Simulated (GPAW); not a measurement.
Two runs on BiAs (buckled honeycomb monolayer).

The cell holds 2 atoms: 1 As and 1 Bi. Cell: a = 3.882 Å, b = 3.882 Å, c = 12.500 Å, α = 90.0°, β = 90.0°, γ = 120.0°. Vacuum lies along c.

```xyz
2
Lattice="3.8825 0.0000 0.0000 -1.9412 3.3623 0.0000 0.0000 0.0000 12.5000" Properties=species:S:1:pos:R:3
As    0.0000    2.2415    5.4775
Bi    1.9412    1.1208    7.0225
```

The structure was relaxed with LDA. The runs that relaxed it are not among those shown. Spin-orbit coupling is left out unless a run names it.

The first (GPAW, one-shot HSE06 on LDA, PAW, 6×6×1 mesh, static) moved the gap on the mesh from 1.16 eV to 1.79 eV.

Question: What gap does the second give (GPAW, G0W0 on LDA, extrapolated in the cutoff, PAW, 6×6×1 mesh, screening to 80 eV, full frequency, Hilbert transform)?

2.21 eV, that is +0.43 eV from the first. The hybrid holds a fixed share of exchange, while G0W0 computes the screening of this system.

These stock PAW sets were not made for GW; the filled d or f shell of As lies in the frozen core, which bears on start and correction.

In the G0W0, extrapolated in the cutoff run levels were corrected at 1 k point alone, so a gap called «on the mesh» is the least over those, and an edge elsewhere would be missed.

Wall times in the study that this comes from, which may hold more runs than are used here (GPAW, BiAs, 2 atoms, cutoff 450 eV), on shared hosts:

| run | level | k-mesh | bands | screening cutoff | frequencies | hardware | wall time |
| --- | --- | --- | --- | --- | --- | --- | --- |
| SCF | LDA | 9×9×1 | – | – | – | 8 MPI ranks of Intel Xeon at 2.60GHz (Ice Lake) | 5.7 s |
| states at fixed density | LDA | 6×6×1 | 275 | – | – | 7 MPI ranks of Intel Xeon at 2.60GHz (Ice Lake) | 32 s |
| hybrid levels | HSE06 on LDA | 6×6×1 | – | – | – | 8 MPI ranks of Intel Xeon at 2.60GHz (Ice Lake) | 4 s |
| G0W0 | LDA | 6×6×1 | – | 80 eV | full frequency | 8 MPI ranks of Intel Xeon at 2.60GHz (Ice Lake) | 98 s |

Each time is that of one step. Some steps read the files of earlier runs, which need not all be listed here.

[Paths, hosts, dates, memory and timing lines, banners, echoed tables and standing remarks are left out of the program output.]

[Logs are printed without paths, hosts, clocks, repeated set-up lines and the standing remarks that a program may print on its own settings, such as how far it seeks lower states.]

[Runs of the session that timed out or met a known fault of the program may be left out.]

[Hosts, paths, dates, database ids (printed as entryN), source tags and the programs' standing remarks are cut or masked in the printed files.]
